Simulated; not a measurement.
# Y2C(OH)2 MXene monolayer in a perpendicular field, part 2 of 2

Wanted: the out-of-plane response of the Y2C(OH)2 MXene monolayer. A positive field points along +c.

Plane-wave DFT, PBE-D4, built-in PAW (the session's first sound run).

So far. Step 8 (Atoms held, field 0.3 V/Å): The dipole is 0.190 e·Å, and the gap 0.078 eV. Step 9 (Response, atoms held): The induced dipole is that of a conductor 8.02 Å thick.

## (10) With spin-orbit coupling, k-mesh 12×12×1 (continued)

The electronic bands at the labelled points (eV, zero at the Fermi level of the run, which the smearing sets inside the gap):

```tsv
point	band 37	band 38	band 39	band 40	band 41	band 42	band 43	band 44
Γ	-0.28	-0.28	-0.27	-0.27	0.18	0.18	0.32	0.32
halfway	-0.43	-0.43	-0.29	-0.29	0.28	0.28	0.36	0.36
end	-0.75	-0.75	-0.33	-0.33	0.47	0.47	0.50	0.50
```

The gap is 0.45 eV, with the valence edge 1.64 eV and the conduction edge 1.18 eV under the upper vacuum level.

## (11) With spin-orbit coupling, k-mesh 12×12×1, field -0.2 V/Å

The same in a field along the normal.

File input.yaml:

```yaml
crystal:
  lattice:
    - [3.5649762143, 0.0, 0.0]
    - [-1.7824881071, 3.0873599655, 0.0]
    - [0.0, 0.0, 25.2723288799]
  atoms:
    - { symbol: H, position: [0.3333333333, 0.6666666667, 0.3561207217] }
    - { symbol: O, position: [0.3333333333, 0.6666666667, 0.3944399675] }
    - { symbol: "Y", position: [0.6666666667, 0.3333333333, 0.4457463914] }
    - { symbol: C, position: [0.0, 0.0, 0.5] }
    - { symbol: "Y", position: [0.3333333333, 0.6666666667, 0.5542536086] }
    - { symbol: O, position: [0.6666666667, 0.3333333333, 0.6055600325] }
    - { symbol: H, position: [0.6666666667, 0.3333333333, 0.6438792783] }
kpoints:
  mp_grid: { grid: [12, 12, 1] }
  band_path: { path: [[0, 0, 0], [0.12, 0, 0]], npoints: 24 }
hamiltonian:
  xc: pbe
  pseudopotentials: { kind: paw_fr }
magnetization:
  noncollinear: true
  spin_orbit: true
scf:
  occupations: { method: fermi_dirac, width: 0.05 }
  convergence: { dr2_threshold: 1.0e-09 }
efield:
  axis: 3
  dipole_correction: true
  ramp_position: 0.9213
  ramp_width: 0.1575
  amplitude: -0.2
output:
  write_potential: true
  write_density: true
  volumetric_format: npy
```

The run is started by

```bash
$ dft run input.yaml --threads 4 --pin off --max-ram 6144MiB --backend cpu --events-out ev --progress --plain --runs-dir out
```

Wall time 61 s (4 threads of Arm Neoverse V1, shared host); peak memory 1.7 GiB.

This step gave:

```
energy at zero smearing            : -9121.5641 eV
dipole along the normal            : -0.1100 e·Å
gap along the path                 : 0.1757 eV
smallest direct gap along the path : 0.1757 eV
gap, the smaller of path and mesh  : 0.1757 eV
```

The dipole is -0.110 e·Å, and the gap 0.176 eV.

## (12) The same run with other settings

This step: plane-wave DFT, PBE-D4, built-in PAW, but for the change named below.

A run with a changed input: it repeats the earlier run at 0.05 V/Å with kpoints.mp_grid.shift to [0.5, 0.5, 0.0], accuracy to high and hamiltonian.xc from pbe to rpbe.

input.yaml, the sections that differ from step 11:

```yaml
kpoints:
  mp_grid: { grid: [18, 18, 1], shift: [0.5, 0.5, 0.0] }
  band_path:
    path: [[0, 0, 0], [0.5, 0, 0], [0.33333333, 0.33333333, 0], [0, 0, 0]]
    npoints: 16
hamiltonian:
  xc: rpbe
  dispersion: d4
scf:
  occupations: { method: fermi_dirac, width: 0.05 }
  convergence: { dr2_threshold: 1.0e-10 }
efield:
  axis: 3
  dipole_correction: true
  ramp_position: 0.97
  ramp_width: 0.06
  amplitude: 0.05
accuracy: high
# crystal, output: as in step 11
# magnetization: removed
```

Elapsed: 42 s, on 4 threads; peak memory 1.1 GiB; 2.8 min of CPU time.

This step gave:

```yaml
energy_at_zero_smearing: -9140.4692 eV
dipole_along_the_normal: 0.02751 e·Å
gap_along_the_path: 0.2946 eV
smallest_direct_gap_along_the_path: 0.2946 eV
gap_the_smaller_of_path_and_mesh: 0.2946 eV
```

Deep bands are left out, so band numbers here count from the lowest band kept and differ from the log's. Electronic bands along the path, in eV, zero at the Fermi level of the run, which the smearing sets inside the gap; v1 is the highest filled band, c1 the lowest empty one:

```tsv
point	v4	v3	v2	v1	c1	c2	c3	c4
Γ	-4.32	-1.90	-0.19	-0.19	0.10	0.32	1.27	1.92
halfway	-4.34	-1.37	-1.18	-0.34	1.01	1.18	1.59	2.25
M	-4.35	-1.78	-0.82	-0.35	0.71	3.31	3.42	3.92
halfway	-4.42	-1.68	-0.95	-0.81	1.70	3.51	3.61	4.12
K	-4.60	-1.44	-1.44	-0.80	3.16	3.43	3.45	4.26
halfway	-4.30	-1.40	-1.09	-0.67	1.30	1.47	2.27	2.57
Γ	-4.32	-1.90	-0.19	-0.19	0.10	0.32	1.27	1.92
```

```tsv
quantity	this run	earlier run	difference
dipole along the normal (e·Å)	0.02751	0.02410	0.0034
gap along the path (eV)	0.2946	0.4134	-0.12
smallest direct gap along the path (eV)	0.2946	0.4134	-0.12
```

What moves beyond 0.01 in its unit (for the dipole 0.5 % and 5e-5 e·Å): dipole along the normal (+0.00342 e·Å), gap along the path (-0.119 eV) and smallest direct gap along the path (-0.119 eV).

## (13) Varying the input

This step: plane-wave DFT, PBE-D4, built-in PAW.

Another changed input: it repeats the earlier run at 0.05 V/Å with kpoints.mp_grid.grid from [18, 18, 1] to [14, 14, 1].

Changes to input.yaml since step 12:

```diff
@@ -14,3 +14,3 @@
 kpoints:
-  mp_grid: { grid: [18, 18, 1], shift: [0.5, 0.5, 0.0] }
+  mp_grid: { grid: [14, 14, 1] }
   band_path:
@@ -19,3 +19,3 @@
 hamiltonian:
-  xc: rpbe
+  xc: pbe
   dispersion: d4
@@ -34,2 +34 @@
   volumetric_format: npy
-accuracy: high
```

It took 14 s on 4 threads; peak memory 0.59 GiB.

```tsv
quantity	this run	earlier run	difference
dipole along the normal (e·Å)	0.02411	0.02410	9.3e-6
gap along the path (eV)	0.4131	0.4134	-3.0e-4
smallest direct gap along the path (eV)	0.4131	0.4134	-3.0e-4
```

Nothing in the table moves by 0.01 in its unit (for the dipole 0.5 % and 5e-5 e·Å). The run took 17 SCF cycles against 15.

The change did no harm here.

## (14) Outcome

```json
{"gap without field": "0.459 eV", "ionisation energy, upper face": "1.64 eV", "electron affinity, upper face": "1.19 eV", "equivalent conductor thickness, atoms held": "8.02 Å"}
```

What this shows: The induced dipole equals that of a perfect conductor 8.02 Å thick, while the outer atoms lie 7.27 Å apart; an out-of-plane ε follows only once a thickness t is chosen, by 1 − 1/ε = 8.02 Å / t. The gap goes from 0.46 eV to 0.08 eV at 0.3 V/Å. Semilocal functionals give gaps that are too small, and excitons are not included. The field series itself is without spin-orbit coupling. In 4 runs of the series (0.2 V/Å, 0.3 V/Å, response and -0.2 V/Å) the program warns that electrons reach the sawtooth's ramp, which makes dipole and work function less sure. The MXene's terminations sit over the metal atoms of its far layer; the site over carbon or nitrogen, which some compounds prefer, was not run.

[Logs are printed without paths, hosts, clocks, repeated set-up lines and the standing remarks that a program may print on its own settings, such as how far it seeks lower states.]

[Hosts, paths, dates, database ids (printed as entryN), source tags and the programs' standing remarks are cut or masked in the printed files.]

[Maps of the electrostatic potential energy from the program leave out the sawtooth potential of an applied field or a dipole correction, so their vacuum need not be flat; planar profiles and work functions include it.]
